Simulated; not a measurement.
# Simulated STM of Pb(211), part 2 of 2

Aim: Tersoff-Hamann images and vacuum spectra of Pb(211).

Plane-wave DFT, PBE-D3(BJ), built-in PAW (the session's first sound run).

So far, work function, upper face (eV): step 2 (relaxation) 3.77.

### 3. Images and spectra (continued)

Band density in the cb plane at fractional x = 0.500, with atoms of Pb within 0.2 Å of it.

Ten steps, logarithmic in the rise over the least value, from '0' (0.000 Å⁻³) to '9' (0.070 Å⁻³), each cell a mean:
```
12457888996787776666678888867765321100000000
12357898766887766666678887777764321100000000
12356788888877666666678888777654321100000000
11345678888776655666777777776655432100000000
01234567787776655667777766666665432100000000
01123456777776656677778765566665432110000000
00123456677776666777777765666766543210000000
00112345677766667776677766667776543211000000
00012345667766667777777666677776654321000000
00012345666666567887777656677777654321000000
00011234566666667788776556677887765432100000
00001234556677777777765556778888876532100000
00001123456777788876665566778888887643110000
00001123456777778876666667787677888653210000
00001123467768887887666677886799788653210000
00001234567768887877666777886899788653210000
00012344567777777876666777888788787643210000
00123455677877677766666677888888887542100000
01234567788887777665566677788888876432100000
01235678888887776665566777788887765321000000
12346788788888776666667777778776543211000000
12356887887888777666678877767765432210000000
12457888997788777766678778877765432100000000
```
Columns run along c (16.0 Å, from fractional 0.22 to 0.85 of the cell), rows up along b (8.6 Å). Atoms in or near the plane, at fractional coordinates: Pb at (0.34, 0.00), Pb at (0.42, 0.33), Pb at (0.50, 0.66), Pb at (0.58, 0.99), Pb at (0.65, 0.32).

By hand: a state at energy E under a flat barrier decays with κ = 0.512 √(barrier in eV) Å⁻¹. For the window at -0.05 V the mean barrier is 3.78 − (-0.03) = 3.81 eV, so κ = 1.00 Å⁻¹ for states at the zone centre; the fit gives 1.12 Å⁻¹. It is larger, as for states with momentum along the surface, which decay faster.

Over the biases and setpoints the corrugation runs from 0.77 to 1.6 Å.

### 4. The same run with other settings

A run with a changed input: it repeats the earlier run that gave the images with kpoints.mp_grid.grid from [18, 8, 1] to [4, 2, 1]; its output block differs too.

File input.yaml:

```yaml
crystal:
  lattice:
    - [3.50017857, 0.0, 0.0]
    - [0.0, 8.5736515, 0.0]
    - [0.0, 0.0, 25.0833161512]
  atoms:
    - { symbol: Pb, position: [0.5, 0.0, 0.338870664] }
    - { symbol: Pb, position: [0.0, 0.66666667, 0.379152998] }
    - { symbol: Pb, position: [0.5, 0.33333333, 0.419435332] }
    - { symbol: Pb, position: [0.0, -0.0040557387, 0.4584844039] }
    - { symbol: Pb, position: [0.5, 0.661063446, 0.4993129892] }
    - { symbol: Pb, position: [0.0, 0.3200135456, 0.539396488] }
    - { symbol: Pb, position: [0.5, -0.0100148722, 0.5819483272] }
    - { symbol: Pb, position: [0.0, 0.6441356395, 0.6188640818] }
    - { symbol: Pb, position: [0.5, 0.3243752008, 0.6548901579] }
kpoints:
  mp_grid: { grid: [4, 2, 1] }
hamiltonian:
  xc: pbe
  dispersion: d3bj
scf:
  occupations: { method: fermi_dirac, width: 0.05 }
  convergence: { dr2_threshold: 1.0e-09 }
  n_extra_bands: 20
efield:
  axis: 3
  dipole_correction: true
  ramp_position: 0.97
  ramp_width: 0.06
output:
  band_densities: [{ e_range: [-0.4, 0] }, { e_range: [0, 0.4] }]
  write_potential: true
  write_density: true
  volumetric_format: npy
```

Launch:

```
$ dft run input.yaml --threads 4 --pin off --max-ram 6144MiB --backend cpu --events-out ev --progress --plain --runs-dir out
```

The job ended after 8.8 s (4 threads of Intel Xeon Platinum 8375C at 2.90GHz (Ice Lake), shared host; peak memory 1.4 GiB; 32 s of CPU time).

```csv
quantity,this run,earlier run,difference
"work function, upper face (eV)",3.826,3.784,0.042
"work function, lower face (eV)",3.778,3.749,0.029
dipole along the normal (e·Å),-0.007955,-0.005828,-0.0021
decay constant at -0.4 V (Å⁻¹),1.115,1.117,-0.0013
decay constant at +0.4 V (Å⁻¹),0.9742,0.9811,-0.0069
```

What moves beyond 0.01 in its unit (for the dipole 0.5 % and 5e-5 e·Å): dipole along the normal (-0.00213 e·Å), work function, upper face (+0.0419 eV) and work function, lower face (+0.0291 eV).

The change shows in the results, which are not taken further.

### 5. Varying the input

Another changed input: it repeats the earlier run that gave the images with total_charge to -1 and scf.lower_state_search to standard; its output block differs too.

input.yaml, as its differences from that of step 4:

```diff
@@ -16,3 +16,3 @@
 kpoints:
-  mp_grid: { grid: [4, 2, 1] }
+  mp_grid: { grid: [18, 8, 1] }
 hamiltonian:
@@ -24,2 +24,3 @@
   n_extra_bands: 20
+  lower_state_search: standard
 efield:
@@ -34 +35,2 @@
   volumetric_format: npy
+total_charge: -1
```

The job ended after 0.02 s (4 threads; peak memory 0.043 GiB).

The program refused the input before any cycle.

The program's message: “Error: efield: with total_charge ≠ 0 without external_charges — the saw-weighted dipole of a charged cell depends on the ramp position (the isolated-slab reference a dipole correction restores does no …”

### 6. What came out

```yaml
work_function: 3.78 eV
filled_states_sample_bias_minus_0p05_v_setpoint_the_mean_density_at_3_a: corrugation 1.6 Å, highest 1.8 Å off the nearest upper atom (Pb)
filled_states_sample_bias_minus_0p05_v_setpoint_the_mean_density_at_5_a: corrugation 1.2 Å, highest 1.8 Å off the nearest upper atom (Pb)
filled_states_sample_bias_minus_0p4_v_setpoint_the_mean_density_at_3_a: corrugation 1.6 Å, highest over Pb
filled_states_sample_bias_minus_0p4_v_setpoint_the_mean_density_at_5_a: corrugation 1.2 Å, highest over Pb
filled_states_sample_bias_minus_1p2_v_setpoint_the_mean_density_at_3_a: corrugation 1.5 Å, highest over Pb
filled_states_sample_bias_minus_1p2_v_setpoint_the_mean_density_at_5_a: corrugation 1.1 Å, highest over Pb
empty_states_sample_bias_plus_0p4_v_setpoint_the_mean_density_at_3_a: corrugation 1.3 Å, highest over Pb
empty_states_sample_bias_plus_0p4_v_setpoint_the_mean_density_at_5_a: corrugation 0.77 Å, highest over Pb
empty_states_sample_bias_plus_1p2_v_setpoint_the_mean_density_at_3_a: corrugation 1.5 Å, highest over Pb
empty_states_sample_bias_plus_1p2_v_setpoint_the_mean_density_at_5_a: corrugation 0.99 Å, highest over Pb
```

In words: The bright spots lie over a site between the upper atoms or, by bias and height, over Pb in the filled states and over Pb in the empty states, with corrugations from 0.77 to 1.6 Å. Between 3 and 5 Å the density falls as exp(−2κz) with κ from 0.95 to 1.12 Å⁻¹, so the current drops by a factor of 6.6 to 9.3 per ångström. On this stepped face the corrugation is mostly the profile of the step. Windows of 0.1 eV or less hold few states of the mesh, so their images are sensitive to sampling. The Tersoff-Hamann model takes an s-wave tip and leaves out forces between tip and sample. The in-plane cell was held at the value typed in, not relaxed. Spin-orbit coupling is left out, which matters for the bands of elements this heavy.

[Logs are printed without paths, hosts, clocks, repeated set-up lines and the standing remarks that a program may print on its own settings, such as how far it seeks lower states.]

[Hosts, paths, dates, database ids (printed as entryN), source tags and the programs' standing remarks are cut or masked in the printed files.]
